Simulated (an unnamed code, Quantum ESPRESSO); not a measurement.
# Ballistic transmission: B chain with one P atom in line, part 3 of 4

Wanted: the transmission near the Fermi level and the conductance of this junction: B chain with one P atom in line.

Quantum ESPRESSO 7.5; plane-wave DFT, PBEsol, GBRV ultrasoft pseudopotentials; cross-check by the unnamed code with PAW datasets.

So far. Step 2 (Self-consistent run): The run needed 19 iterations to bring the estimated error under 1e-07 Ry; the largest force on any atom, held or free, is 1.42 eV/Å. Step 3 (The open system): At no point does T exceed the number of channels.

## Step 4: Transmission with pwcond.x, with nz1 = 11

Level of this step: transmission by pwcond, lead and junction from one cell; plane-wave DFT, PBEsol, GBRV ultrasoft pseudopotentials (Quantum ESPRESSO).

How much does a setting matter? One run is repeated with a change.

Input file cond.w.in:

```
&inputcond
  outdir = './out'
  prefixt = 'scf'
  tran_file = 'cond.w.dat'
  bdl = 0.6200000000
  bds = 2.7484000000
  ikind = 1
  ewind = 4.0
  epsproj = 1e-05
  nz1 = 11
  energy0 = 2.0
  denergy = -0.1
/
1
  0.00000000 0.00000000 1.00000000
41
```

Launch:

```console
$ OMP_NUM_THREADS=1 mpirun -n 2 pwcond.x -in cond.w.in > cond.w.out
```

What it wrote:

```text
[banner, memory and clock lines left out]
Program PWCOND v.7.5 starts
[citation notice left out]

[...]
./out/scf.save/

[...]
negative rho (up, down):  2.048E-05 0.000E+00
     Reading collected, re-writing distributed wavefunctions

===== INPUT FILE containing all the regions =====

     GEOMETRY:

     lattice parameter (alat)  =      14.1729  a.u.
     the volume                =    7824.5673 (a.u.)^3
     the cross section         =     200.8724 (a.u.)^2
     l of the unit cell        =       2.7484 (alat)
     number of atoms/cell      =           13
     number of atomic types    =            2

     crystal axes: (cart. coord. in units of alat)
               a(1) = (  1.0000  0.0000  0.0000 )
               a(2) = (  0.0000  1.0000  0.0000 )
               a(3) = (  0.0000  0.0000  2.7484 )

   Cartesian axes

     site n.     atom                  positions (alat units)
          1        B      tau(  1)=(  0.5000  0.5000  2.7484  )
          2        B      tau(  2)=(  0.5000  0.5000  0.2067  )
          3        B      tau(  3)=(  0.5000  0.5000  0.4133  )
          4        B      tau(  4)=(  0.5000  0.5000  0.6200  )
          5        B      tau(  5)=(  0.5000  0.5000  0.8267  )
          6        B      tau(  6)=(  0.5000  0.5000  1.0333  )
          7        P      tau(  7)=(  0.5000  0.5000  1.2709  )
          8        B      tau(  8)=(  0.5000  0.5000  1.5084  )
          9        B      tau(  9)=(  0.5000  0.5000  1.7151  )
         10        B      tau( 10)=(  0.5000  0.5000  1.9217  )
         11        B      tau( 11)=(  0.5000  0.5000  2.1284  )
         12        B      tau( 12)=(  0.5000  0.5000  2.3351  )
         13        B      tau( 13)=(  0.5000  0.5000  2.5417  )

     nr1s                      =           54
     nr2s                      =           54
     nr3s                      =          150
     nr1sx                     =           54
     nr2sx                     =           54
     nr3sx                     =          150
     nr1                       =           60
     nr2                       =           60
     nr3                       =          162
     nr1x                      =           60
     nr2x                      =           60
     nr3x                      =          162

 _______________________________
  Radii of nonlocal spheres:

     type       ibeta     ang. mom.          radius (alat units)
       B          1         0                    0.0882
       B          2         0                    0.0882
       B          3         1                    0.0882
       B          4         1                    0.0882
       P          1         0                    0.1062
       P          2         0                    0.1062
       P          3         1                    0.1062
       P          4         1                    0.1062
       P          5         2                    0.1062
       P          6         2                    0.1062
----- General information -----

--- T calc. with identical leads (ikind=1) ---

     nrx                       =           54
     nry                       =           54
     nz1                       =           11

     energy0               =         2.0E+00
     denergy               =        -1.0E-01
     nenergy               =         41
     ecut2d                =         3.4E+01
     ewind                 =         4.0E+00
     epsproj               =         1.0E-05

     number of k_|| points=    1
                       cryst. coord.
        k(    1) = (   0.0000000   0.0000000), wk =   1.0000000
----- Information about left/right lead -----

     nocros                   =            8
     noins                    =           16
     norb                     =           32
     norbf                    =           98
     nrz                      =           34

      iorb      type   ibeta   ang. mom.   m       position (alat)
        1        1       1        0        1   taunew(   1)=(  0.5000  0.5000  0.0000)
        2        1       2        0        1   taunew(   2)=(  0.5000  0.5000  0.0000)
[...]
32        1       4        1        3   taunew(  32)=(  0.5000  0.5000  0.6200)
    k slab    z(k)  z(k+1)     crossing(iorb=1,norb)
    1   0.0000 0.0182 0.0182   11111111000000000000000000000000
    2   0.0182 0.0365 0.0182   11111111000000000000000000000000
[...]
34   0.6018 0.6200 0.0182   00000000000000000000000011111111
----- Information about scattering region -----

     noins                    =           82
     norb                     =           98
     norbf                    =           98
     nrz                      =          116

      iorb      type   ibeta   ang. mom.   m       position (alat)
        1        1       1        0        1   taunew(   1)=(  0.5000  0.5000  0.0000)
        2        1       2        0        1   taunew(   2)=(  0.5000  0.5000  0.0000)
[...]
98        1       4        1        3   taunew(  98)=(  0.5000  0.5000  2.1284)
 ngper, shell number =          545          70
 ngper, n2d =          545         119
---  E-Ef =    2.0000000  k =    0.0000000   0.0000000
---  ie =          1  ik =          1
 Nchannels of the left tip =            2
 Right moving states:
   k1(2pi/a)   k2(2pi/a)   E-Ef (eV)
  -0.3265050   0.0000001   2.0000000
  -0.3265050   0.0000001   2.0000000
 Left moving states:
   k1(2pi/a)   k2(2pi/a)   E-Ef (eV)
   0.3265050   0.0000001   2.0000000
   0.3265050   0.0000001   2.0000000

 to transmit
 Band j to band i transmissions and reflections:
    j         i     |T_ij|^2    |R_ij|^2

    1 -->     1     0.96979     0.02598
    1 -->     2     0.00000     0.00424
   Total T_j, R_j =    0.96979  0.03021

    2 -->     1     0.00000     0.00424
    2 -->     2     0.96979     0.02598
   Total T_j, R_j =    0.96979  0.03021

E-Ef(ev), T(x2 spins) =    2.0000000   3.8791451
---  E-Ef =    1.9000000  k =    0.0000000   0.0000000
---  ie =          2  ik =          1
 Nchannels of the left tip =            2
 Right moving states:
   k1(2pi/a)   k2(2pi/a)   E-Ef (eV)
  -0.3379199   0.0000001   1.9000000
  -0.3379199   0.0000001   1.9000000
 Left moving states:
   k1(2pi/a)   k2(2pi/a)   E-Ef (eV)
   0.3379199   0.0000001   1.9000000
   0.3379199   0.0000001   1.9000000

 to transmit
 Band j to band i transmissions and reflections:
    j         i     |T_ij|^2    |R_ij|^2

    1 -->     1     0.96955     0.02617
    1 -->     2     0.00000     0.00428
   Total T_j, R_j =    0.96955  0.03045

    2 -->     1     0.00000     0.00428
    2 -->     2     0.96955     0.02617
   Total T_j, R_j =    0.96955  0.03045

E-Ef(ev), T(x2 spins) =    1.9000000   3.8782062
---  E-Ef =    1.8000000  k =    0.0000000   0.0000000
---  ie =          3  ik =          1
 Nchannels of the left tip =            2
 Right moving states:
   k1(2pi/a)   k2(2pi/a)   E-Ef (eV)
  -0.3495258   0.0000001   1.8000000
  -0.3495258   0.0000001   1.8000000
 Left moving states:
   k1(2pi/a)   k2(2pi/a)   E-Ef (eV)
   0.3495258   0.0000001   1.8000000
   0.3495258   0.0000001   1.8000000

 to transmit
 Band j to band i transmissions and reflections:
    j         i     |T_ij|^2    |R_ij|^2

    1 -->     1     0.96929     0.02641
    1 -->     2     0.00000     0.00431
   Total T_j, R_j =    0.96929  0.03071

    2 -->     1     0.00000     0.00431
    2 -->     2     0.96929     0.02641
   Total T_j, R_j =    0.96929  0.03071

E-Ef(ev), T(x2 spins) =    1.8000000   3.8771512
[... further energies and points left out ...]
---  E-Ef =   -1.8000000  k =    0.0000000   0.0000000
---  ie =         39  ik =          1
 Nchannels of the left tip =            0
 Right moving states:
   k1(2pi/a)   k2(2pi/a)   E-Ef (eV)
 Left moving states:
   k1(2pi/a)   k2(2pi/a)   E-Ef (eV)

 to transmit
          E-Ef(ev), T =   -1.8000000   0.0000000
---  E-Ef =   -1.9000000  k =    0.0000000   0.0000000
---  ie =         40  ik =          1
 Nchannels of the left tip =            0
 Right moving states:
   k1(2pi/a)   k2(2pi/a)   E-Ef (eV)
 Left moving states:
   k1(2pi/a)   k2(2pi/a)   E-Ef (eV)

 to transmit
          E-Ef(ev), T =   -1.9000000   0.0000000
---  E-Ef =   -2.0000000  k =    0.0000000   0.0000000
---  ie =         41  ik =          1
 Nchannels of the left tip =            0
 Right moving states:
   k1(2pi/a)   k2(2pi/a)   E-Ef (eV)
 Left moving states:
   k1(2pi/a)   k2(2pi/a)   E-Ef (eV)

 to transmit
          E-Ef(ev), T =   -2.0000000   0.0000000
   T_tot     2.00000      0.38791E+01
   T_tot     1.90000      0.38782E+01
   T_tot     1.80000      0.38772E+01
   T_tot     1.70000      0.38761E+01
   T_tot     1.60000      0.38752E+01
   T_tot     1.50000      0.38746E+01
   T_tot     1.40000      0.38743E+01
   T_tot     1.30000      0.38744E+01
   T_tot     1.20000      0.38745E+01
   T_tot     1.10000      0.38743E+01
   T_tot     1.00000      0.38726E+01
   T_tot     0.90000      0.38662E+01
   T_tot     0.80000      0.38416E+01
   T_tot     0.70000      0.35892E+01
   T_tot     0.60000      0.39709E+01
   T_tot     0.50000      0.39526E+01
   T_tot     0.40000      0.39402E+01
   T_tot     0.30000      0.39307E+01
   T_tot     0.20000      0.39198E+01
   T_tot     0.10000      0.39052E+01
   T_tot    -0.00000      0.38853E+01
   T_tot    -0.10000      0.38585E+01
   T_tot    -0.20000      0.38229E+01
   T_tot    -0.30000      0.37758E+01
   T_tot    -0.40000      0.37128E+01
   T_tot    -0.50000      0.36257E+01
   T_tot    -0.60000      0.34972E+01
   T_tot    -0.70000      0.32895E+01
   T_tot    -0.80000      0.29113E+01
   T_tot    -0.90000      0.21182E+01
   T_tot    -1.00000      0.14150E+00
   T_tot    -1.10000      0.00000E+00
   T_tot    -1.20000      0.00000E+00
   T_tot    -1.30000      0.00000E+00
   T_tot    -1.40000      0.00000E+00
   T_tot    -1.50000      0.00000E+00
   T_tot    -1.60000      0.00000E+00
   T_tot    -1.70000      0.00000E+00
   T_tot    -1.80000      0.00000E+00
   T_tot    -1.90000      0.00000E+00
   T_tot    -2.00000      0.00000E+00

[...]
```

Beside the run it was changed from:

| quantity | this run | unchanged run | difference |
| --- | --- | --- | --- |
| transmission at the Fermi level, one spin | 1.943 | 1.943 | 5.0e-5 |
| lead channels at the Fermi level, one spin | 2 | 2 | 0 |

Over all energies T moves by up to 8.1e-4, at -1 eV.

The physical values in this table stay within 0.05 %.

[end of part 3 of 4]

[Logs are printed without paths, hosts, clocks, repeated set-up lines and the standing remarks that a program may print on its own settings, such as how far it seeks lower states.]

[Hosts, paths, dates, database ids (printed as entryN), source tags and the programs' standing remarks are cut or masked in the printed files.]

[Maps of the electrostatic potential energy from the unnamed code leave out the sawtooth potential of an applied field or a dipole correction, so their vacuum need not be flat; planar profiles and work functions include it.]
